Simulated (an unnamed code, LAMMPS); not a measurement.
# Charge trapping in a frame of Li+ triflate in fluoroethylene carbonate from 350 K (78 atoms), part 3 of 5

Aim: add and remove one electron in a frame of Li+ triflate in fluoroethylene carbonate from 350 K (78 atoms), with atoms held and relaxed, and read trapping energy and localisation.

unnamed code; Kohn-Sham DFT, PBE+D4, PAW (set soft_2), plane waves.

The cell: 12 F, 20 C, 24 O, 18 H, 2 S and 2 Li. The network of contacts between molecules at the start is that of the classical potential that made the cell. The Brillouin zone is sampled at Γ only, in a cell whose shortest periodic width is 10 Å. The liquid is relaxed first.

So far. Step 2 (Single point at the start): The r.m.s. force at the start is 1.1 eV/Å. Step 3 (Relaxation): The relaxation converged after 18 steps, 5.00 eV below its start, with a largest force component of 0.054 eV/Å.

## (5) An extra electron, atoms held

The electron count changes by one with the atoms held: a vertical process, on a uniform background, with spin and a narrow Fermi–Dirac smearing. Its energy against the neutral cell hangs on the program's zero of potential.

File input.yaml:

```yaml
crystal:
  lattice:
    - [10.02494, 0.0, 0.0]
    - [0.0, 10.02494, 0.0]
    - [0.0, 0.0, 10.02494]
  atoms:
    [... the 78 atom lines of step 4 ...]
total_charge: -1
kpoints:
  mp_grid: { grid: [1, 1, 1] }
hamiltonian:
  xc: pbe
  dispersion: d4
scf:
  occupations: { method: fermi_dirac, width: 0.01 }
  lower_state_search: "off"
output:
  forces: true
  stress: true
  populations: true
  dos:
    method: { smearing: { sigma: 0.15 } }
    de: 0.1
    projected: { site_lists: { C: [C], F: [F], H: [H], Li: [Li], O: [O] } }
  eigenvalues: true
  write_density: true
  write_potential: true
  volumetric_format: npy
magnetization:
  spin_polarized: true
  initial_magnetization: 1
```

On the command line:

```bash
> dft run input.yaml --threads 4 --pin off --max-ram 8192MiB --backend cpu --events-out ev --progress --plain --runs-dir out
```

Numbers of over 12 decimals in the logs are rounded to 6 here.

The log of the run:

```text
[...]
Crystal: 78 atoms, lattice volume = 1007.501 Å³
Basis set: ecut = 420 eV, 19597 PW (Γ), exchange–correlation on 144×144×144 points (8 copies of the dense FFT grid, shifted against one another)
Bands: 251, of which v1, the nominal top of the filled ones, is band 173 counted from 1 (172 counted from 0)
Symmetry: 1 space group operations
[...]
k-points: 1
[... 13 lines on functional and potentials left out ...]
Starting moments: Σ|m| = 1 μB on 78 of 78 sites
[...]
SCF iter   1: F=—  HF=-30875.111634 eV  |F-HF|=—  |Δ(HF+E_count)|=         —  Δρ=6.45e-2 (↑6.45e-2 ↓6.45e-2)  dr2=1.66e2  dr2_m=9.06e-2  M=0.613 μB ∫|m|=0.646 μB  β_m=0.30  ethr=3.10e-3  ⟨swp⟩=5.0  Hψ=2060  notcnv=0  defer=94
[...]
SCF iter   2: F=—  HF=-30847.198933 eV  |F-HF|=—  |Δ(HF+E_count)|=    2.79e1  Δρ=3.88e-2 (↑3.88e-2 ↓3.84e-2)  dr2=7.13e1  dr2_m=8.65e-2  M=0.572 μB ∫|m|=0.613 μB  β_m=0.30  ethr=3.10e-3  ⟨swp⟩=2.0  Hψ=928  notcnv=0  defer=134
[...]
spin=Collinear: Resta preconditioning applied to the charge; magnetization (m = ρ↑ − ρ↓) channel mixes plain (no charge-response kernel on spin).
SCF iter   3: F=—  HF=-30829.628374 eV  |F-HF|=—  |Δ(HF+E_count)|=    1.76e1  Δρ=2.25e-2 (↑2.25e-2 ↓1.80e-2)  dr2=2.30e1  dr2_m=3.75e-1  M=0.999 μB ∫|m|=1.052 μB  β_m=0.30  ethr=3.10e-3  ⟨swp⟩=2.5  Hψ=916  notcnv=0  defer=137
[...]
SCF iter  11: F=—  HF=-30821.721062 eV  |F-HF|=—  |Δ(HF+E_count)|=   2.28e-1  Δρ=6.11e-3 (↑6.11e-3 ↓2.11e-3)  dr2=1.32e0  dr2_m=6.32e-2  M=0.976 μB ∫|m|=1.072 μB  β_m=0.30  ethr=5.30e-4  ⟨swp⟩=6.0  Hψ=924  notcnv=0  defer=135
[...]
spin-set hold released at iteration 11 (site moments contracting): the magnetisation degrees of freedom join the quasi-Newton model from the next iteration; the mixer history was flushed
SCF iter  12: F=—  HF=-30821.588976 eV  |F-HF|=—  |Δ(HF+E_count)|=   1.32e-1  Δρ=5.09e-3 (↑5.09e-3 ↓1.38e-3)  dr2=6.28e-1  dr2_m=5.28e-2  M=0.743 μB ∫|m|=0.836 μB  β_m=0.30  ethr=3.82e-4  ⟨swp⟩=4.0  Hψ=622  notcnv=0  defer=138
[...]
SCF iter  38: F=-30821.484001 eV  HF=-30821.484001 eV  |F-HF|=5.24e-10  |Δ(HF+E_count)|=  4.37e-10  Δρ=2.30e-7 (↑2.30e-7 ↓6.88e-8)  dr2=8.85e-10  dr2_m=1.63e-10  M=0.737 μB ∫|m|=0.779 μB  ethr=1.00e-12  ⟨swp⟩=5.0  Hψ=2177  notcnv=0
[...]
SCF 1 converged in 38 iterations: F = -30821.484001 eV  dr2 = 8.85e-10
[...]
SCF converged after 38 iterations
Magnetization: 0.7370 μB (172.8685 up, 172.1315 down)
Absolute magnetization: 0.7822 μB (∫|ρ↑−ρ↓|, with the PAW one-centre terms)
[...]
Per-site moments (μB) at R_I (Å): [(0.00128519, 0.579286), (0.000794346, 0.450145), (0.000877179, 0.451101), (0.00244221, 0.557765), (0.00961209, 0.495568), [...]
Free energy (F): -30821.484001 eV
[...]
Internal energy: -30821.466764 eV  (E = F + TS)
E sigma→0 (E₀):  -30821.475382 eV
Entropy (-TS):   -0.017236 eV (-0.221 meV/atom)
Fermi energy:    5.065652 eV
[...]
--- Forces (eV/Å), atoms counted from 1 ---
  atom   1  F     -0.00661104    -0.07155224     0.00051186
  atom   2  C      0.06661011     0.07628042     0.02480373
  atom   3  C     -0.08296441    -0.10651924    -0.03657830
  atom   4  O      0.09928448    -0.06462536     0.13580078
  atom   5  C     -0.12250914     0.17476617     0.12640277
  atom   6  O      0.17860906     0.02846942    -0.28032531
  atom   7  O     -0.12143333    -0.07821643     0.00436640
  atom   8  H     -0.00681365    -0.00695330     0.01911776
  atom   9  H     -0.00831758     0.02961641     0.02476015
  atom  10  H      0.01449600     0.00548673    -0.00039905
  atom  11  F     -0.02455907     0.09003797    -0.02823564
  atom  12  C      0.07091383    -0.16796024     0.00126718
  atom  13  C      0.03827280     0.02151190     0.02504055
  atom  14  O     -0.26047341    -0.03906466    -0.11490978
[...]
atom  77  Li    -0.04087426     0.08530916    -0.07579949
  atom  78  Li    -0.09297345     0.04107358     0.22486679
  max |Σ_I F_I| component: 1.41e-5 eV/Å
--- Stress (GPa, compression-positive) ---
        0.442681      -0.105776       0.052916
       -0.105780       0.234036       0.025379
        0.052920       0.025378       0.172875
  P = ⅓ Tr σ = 0.2832 GPa (2.832 kbar)
--- Band table (eV) ---
[...]
--- Löwdin populations: 78 sites ---
  site symbol       q [e]    m [muB]
     0      F      7.2859     0.0011
     1      C      3.6322     0.0058
     2      C      4.0917     0.0065
[...]
77     Li      2.2663     0.0116
  spilling = 0.013439 (of n_electrons = 345.000000)
```

It took 1.8 min on 4 threads of Intel Xeon at 2.50GHz (Skylake/Cascade Lake), shared host; peak memory 1.8 GiB.

An extra electron, atoms held: the energy stands 4.94 eV above that of the reference, with a moment of 0.74 μB.

The levels nearest the highest filled one (over half full), pooled over k-points and spins:

| level less the highest filled one (eV) | occupation |
| --- | --- |
| -5.97 | 1 |
| -5.70 | 1 |
| -5.70 | 1 |
| 0 | 0.616 |
| 0.0173 | 0.221 |
| 0.0236 | 0.132 |
| 0.039 | 0.031 |
| 0.102 | 0 |

Spin density in the ab plane at fractional z = 0.601, with atoms of F and C and O and H within 0.2 Å of it.

Values in units of 1e-2 e/Å³, 13 rows by 16 columns, each cell a mean:
```
0.0 0.0 0.0 0.1 0.1 0.4 0.0 0.1 0.0 0.0 0.0 0.0 0.0 0.2 0.1 0.0
0.0 0.1 0.1 0.0 0.0 0.1 0.4 0.4 0.1 0.0 0.0 0.0 0.0 0.0 0.1 0.1
0.0 0.1 0.2 0.0 0.0 0.0 0.2 0.2 0.1 0.0 0.0 0.0 0.0 0.0 0.0 0.0
0.0 0.0 0.0 0.0 0.0 0.0 0.0 0.0 0.0 0.0 0.0 0.0 0.0 0.0 0.0 0.0
0.0 0.0 0.0 0.0 0.0 0.0 0.0 0.0 0.0 0.0 0.0 0.0 0.0 0.0 0.0 0.0
0.0 0.0 0.0 0.0 0.0 0.0 0.0 0.0 0.1 0.0 0.0 0.0 0.0 0.0 0.0 0.0
0.0 0.0 0.1 0.0 0.0 0.0 0.0 0.0 0.1 0.0 0.0 0.0 0.0 0.0 0.2 0.2
0.1 0.0 0.1 0.0 0.0 0.0 0.0 0.0 0.0 0.0 0.0 0.0 0.0 0.0 0.0 0.0
0.1 0.1 0.0 0.0 0.0 0.1 0.2 0.1 0.0 0.1 1.0 0.5 0.0 0.0 0.0 0.1
0.3 0.0 0.0 0.0 0.0 0.0 0.1 0.1 0.0 0.1 3.2 0.9 0.3 0.1 0.0 0.0
0.1 0.1 0.0 0.0 0.0 0.0 0.0 0.1 0.3 0.1 0.2 0.1 0.9 0.0 0.0 0.0
0.0 0.0 0.0 0.0 0.0 0.0 0.0 0.0 0.1 0.0 0.0 0.1 0.2 0.0 0.0 0.0
0.0 0.0 0.0 0.0 0.0 0.2 0.0 0.0 0.0 0.0 0.0 0.0 0.1 0.1 0.1 0.0
```
Columns run along a (10.0 Å), rows up along b (10.0 Å). Atoms in or near the plane, at fractional coordinates: F at (0.52, 0.52), C at (0.43, 0.30), C at (0.65, 0.25), O at (0.75, 0.19), C at (0.22, 0.93), H at (0.13, 0.99), H at (0.84, 0.95), F at (0.17, 0.45), C at (0.05, 0.38), H at (0.84, 0.45).

## (6) An extra electron, atoms relaxed

The atoms now respond to the charge; the energy gained comes from screening by the atoms, from trapping if the charge localises, and from any strain left in the reference.

input.yaml, the sections that differ from step 5:

```yaml
output:
  forces: true
relax:
  f_tol: 0.05
  max_steps: 90
# crystal, total_charge, kpoints, hamiltonian, scf, magnetization: as in step 5
```

The log of the run:

```text
[...]
Crystal: 78 atoms, lattice volume = 1007.501 Å³
Basis set: ecut = 420 eV, 19597 PW (Γ), exchange–correlation on 144×144×144 points (8 copies of the dense FFT grid, shifted against one another)
Bands: 251, of which v1, the nominal top of the filled ones, is band 173 counted from 1 (172 counted from 0)
Symmetry: 1 space group operations
[...]
k-points: 1
[...]
Starting moments: Σ|m| = 1 μB on 78 of 78 sites
[...]
SCF iter   1: F=—  HF=-30875.111634 eV  |F-HF|=—  |Δ(HF+E_count)|=         —  Δρ=6.45e-2 (↑6.45e-2 ↓6.45e-2)  dr2=1.66e2  dr2_m=9.06e-2  M=0.613 μB ∫|m|=0.646 μB  β_m=0.30  ethr=3.10e-3  ⟨swp⟩=5.0  Hψ=2060  notcnv=0  defer=94
[...]
SCF iter  32: F=-30821.484000 eV  HF=-30821.484001 eV  |F-HF|=3.10e-8  |Δ(HF+E_count)|=   6.55e-8  Δρ=1.81e-6 (↑1.81e-6 ↓1.00e-6)  dr2=6.54e-8  dr2_m=1.22e-8  M=0.737 μB ∫|m|=0.779 μB  ethr=8.03e-10  ⟨swp⟩=1.0  Hψ=879  notcnv=0
[...]
SCF 1 converged in 32 iterations: F = -30821.484000 eV  dr2 = 6.54e-8
[...]
relax step   1: F+E_penalty+E_count = -30821.48400048 eV  Δ(F+E_penalty+E_count) = +0.000e0 eV  max|allowed force component| = 1.017e0 eV/Å  Δτ_max = 0.0000 Å  (32 SCF iters, dr2 threshold 6.25e-5 eV, accepted)
[... from here on, the SCF cycles and remarks between the steps are left out ...]
relax step   2: F+E_penalty+E_count = -30821.61189850 eV  Δ(F+E_penalty+E_count) = -1.279e-1 eV  max|allowed force component| = 6.509e-1 eV/Å  Δτ_max = 0.0644 Å  (13 SCF iters, dr2 threshold 6.46e-5 eV, accepted)
relax step   3: F+E_penalty+E_count = -30821.65586293 eV  Δ(F+E_penalty+E_count) = -4.396e-2 eV  max|allowed force component| = 1.635e0 eV/Å  Δτ_max = 0.1916 Å  (13 SCF iters, dr2 threshold 2.65e-5 eV, accepted)
relax step   4: F+E_penalty+E_count = -30821.89189091 eV  Δ(F+E_penalty+E_count) = -2.360e-1 eV  max|allowed force component| = 1.249e0 eV/Å  Δτ_max = 0.1096 Å  (13 SCF iters, dr2 threshold 1.00e-4 eV, accepted)
relax step   5: F+E_penalty+E_count = -30822.09405185 eV  Δ(F+E_penalty+E_count) = -2.022e-1 eV  max|allowed force component| = 9.108e-1 eV/Å  Δτ_max = 0.1927 Å  (7 SCF iters, dr2 threshold 1.00e-4 eV, accepted)
relax step   6: F+E_penalty+E_count = -30822.20314760 eV  Δ(F+E_penalty+E_count) = -1.091e-1 eV  max|allowed force component| = 4.323e-1 eV/Å  Δτ_max = 0.0792 Å  (6 SCF iters, dr2 threshold 1.00e-4 eV, accepted)
relax step   7: F+E_penalty+E_count = -30822.25217678 eV  Δ(F+E_penalty+E_count) = -4.903e-2 eV  max|allowed force component| = 3.500e-1 eV/Å  Δτ_max = 0.1688 Å  (7 SCF iters, dr2 threshold 4.21e-5 eV, accepted)
relax step   8: F+E_penalty+E_count = -30822.27260929 eV  Δ(F+E_penalty+E_count) = -2.043e-2 eV  max|allowed force component| = 2.105e-1 eV/Å  Δτ_max = 0.0774 Å  (7 SCF iters, dr2 threshold 2.76e-5 eV, accepted)
relax step   9: F+E_penalty+E_count = -30822.28766419 eV  Δ(F+E_penalty+E_count) = -1.505e-2 eV  max|allowed force component| = 1.017e-1 eV/Å  Δτ_max = 0.1007 Å  (7 SCF iters, dr2 threshold 1.60e-5 eV, accepted)
relax step  10: F+E_penalty+E_count = -30822.30014642 eV  Δ(F+E_penalty+E_count) = -1.248e-2 eV  max|allowed force component| = 2.035e-1 eV/Å  Δτ_max = 0.1686 Å  (10 SCF iters, accepted)
relax step  11: F+E_penalty+E_count = -30822.30710861 eV  Δ(F+E_penalty+E_count) = -6.962e-3 eV  max|allowed force component| = 1.116e-1 eV/Å  Δτ_max = 0.0657 Å  (7 SCF iters, dr2 threshold 9.67e-6 eV, accepted)
relax step  12: F+E_penalty+E_count = -30822.31699607 eV  Δ(F+E_penalty+E_count) = -9.887e-3 eV  max|allowed force component| = 9.349e-2 eV/Å  Δτ_max = 0.1485 Å  (8 SCF iters, dr2 threshold 3.75e-6 eV, accepted)
relax step  13: F+E_penalty+E_count = -30822.32090945 eV  Δ(F+E_penalty+E_count) = -3.913e-3 eV  max|allowed force component| = 9.494e-2 eV/Å  Δτ_max = 0.0556 Å  (7 SCF iters, dr2 threshold 2.63e-6 eV, accepted)
relax step  14: F+E_penalty+E_count = -30822.32580949 eV  Δ(F+E_penalty+E_count) = -4.900e-3 eV  max|allowed force component| = 9.226e-2 eV/Å  Δτ_max = 0.0509 Å  (7 SCF iters, dr2 threshold 6.32e-6 eV, accepted)
relax step  15: F+E_penalty+E_count = -30822.33025049 eV  Δ(F+E_penalty+E_count) = -4.441e-3 eV  max|allowed force component| = 8.570e-2 eV/Å  Δτ_max = 0.0874 Å  (7 SCF iters, dr2 threshold 8.04e-6 eV, accepted)
relax step  16: F+E_penalty+E_count = -30822.33264283 eV  Δ(F+E_penalty+E_count) = -2.392e-3 eV  max|allowed force component| = 1.089e-1 eV/Å  Δτ_max = 0.0585 Å  (7 SCF iters, dr2 threshold 6.34e-6 eV, accepted)
relax step  17: F+E_penalty+E_count = -30822.33520893 eV  Δ(F+E_penalty+E_count) = -2.566e-3 eV  max|allowed force component| = 1.235e-1 eV/Å  Δτ_max = 0.0296 Å  (6 SCF iters, dr2 threshold 1.02e-5 eV, accepted)
relax step  18: F+E_penalty+E_count = -30822.33745005 eV  Δ(F+E_penalty+E_count) = -2.241e-3 eV  max|allowed force component| = 1.250e-1 eV/Å  Δτ_max = 0.0374 Å  (6 SCF iters, dr2 threshold 1.53e-5 eV, accepted)
relax step  19: F+E_penalty+E_count = -30822.33883803 eV  Δ(F+E_penalty+E_count) = -1.388e-3 eV  max|allowed force component| = 1.035e-1 eV/Å  Δτ_max = 0.0355 Å  (6 SCF iters, dr2 threshold 1.56e-5 eV, accepted)
relax step  20: F+E_penalty+E_count = -30822.34003433 eV  Δ(F+E_penalty+E_count) = -1.196e-3 eV  max|allowed force component| = 7.443e-2 eV/Å  Δτ_max = 0.0413 Å  (7 SCF iters, dr2 threshold 7.34e-6 eV, accepted)
relax step  21: F+E_penalty+E_count = -30822.34074908 eV  Δ(F+E_penalty+E_count) = -7.148e-4 eV  max|allowed force component| = 5.674e-2 eV/Å  Δτ_max = 0.0368 Å  (7 SCF iters, dr2 threshold 2.87e-6 eV, accepted)
relax step  22: F+E_penalty+E_count = -30822.34134719 eV  Δ(F+E_penalty+E_count) = -5.981e-4 eV  max|allowed force component| = 2.603e-2 eV/Å  Δτ_max = 0.0224 Å  (8 SCF iters, accepted)
SCF converged after 8 iterations
Magnetization: 1.0000 μB (173.0000 up, 172.0000 down)
Absolute magnetization: 1.0435 μB (∫|ρ↑−ρ↓|, with the PAW one-centre terms)
[...]
Per-site moments (μB) at R_I (Å): [(5.9816493132475777e-5, 0.575398), (0.000107677, 0.450373), (2.7489314921315185e-5, 0.451325), (4.360109209475979e-7, 0.557797), (6.785230467233386e-6, 0.495625), [...]
Free energy (F): -30822.341347 eV
[...]
Internal energy: -30822.341347 eV  (E = F + TS)
E sigma→0 (E₀):  -30822.341347 eV
Fermi energy:    4.031962 eV
[...]
--- Forces (eV/Å), atoms counted from 1 ---
  atom   1  F     -0.00263024     0.00749929    -0.00076699
  atom   2  C      0.00385217     0.00585115     0.00050113
  atom   3  C     -0.00366514    -0.00683509     0.01030565
  atom   4  O      0.00043713    -0.00301253    -0.00259707
  atom   5  C     -0.01301891     0.00489099    -0.00001833
  atom   6  O      0.00740340     0.00308686     0.00121082
  atom   7  O      0.00633745    -0.00855696     0.00648600
  atom   8  H      0.00369198    -0.00483698    -0.00242057
  atom   9  H     -0.00045472    -0.00576289    -0.00954436
  atom  10  H     -0.00266268     0.00829092    -0.00399404
  atom  11  F     -0.00035543     0.00290223    -0.00196192
  atom  12  C      0.00069639    -0.00383011     0.00377912
  atom  13  C      0.00077118     0.00126612    -0.00072637
  atom  14  O      0.00214353    -0.00505268    -0.00173363
[...]
atom  77  Li    -0.00208121     0.00250644     0.00387295
  atom  78  Li    -0.00064268    -0.00474889    -0.00585159
  max |Σ_I F_I| component: 1.97e-4 eV/Å
--- Relaxed structure (22 steps of the walk, 22 accepted, 0 SCFs on fresh bases) ---
  F+E_penalty+E_count = -30822.34134719 eV   max|allowed force component| = 2.603e-2 eV/Å
  atoms:
    - { symbol: F, position: [0.213559, 0.926032, 0.102812] }
    - { symbol: C, position: [0.227710, 0.058263, 0.143746] }
    - { symbol: C, position: [0.357088, 0.075793, 0.221715] }
    - { symbol: O, position: [0.448790, 0.127892, 0.123774] }
[...]
- { symbol: Li, position: [0.057896, 0.747198, 0.135393] }
```

Run time: 8.9 min. Hardware: 4 threads; peak memory 1.8 GiB; 31 min of CPU time.

The relaxation converged after 22 steps, 0.857 eV below its start, with a largest force component of 0.026 eV/Å.

An extra electron, atoms relaxed: the energy stands 4.08 eV above that of the reference, with a moment of 1.00 μB.

(Continued in part 4 of 5.)

[Logs are printed without paths, hosts, clocks, repeated set-up lines and the standing remarks that a program may print on its own settings, such as how far it seeks lower states.]

[Hosts, paths, dates, database ids (printed as entryN), source tags and the programs' standing remarks are cut or masked in the printed files.]
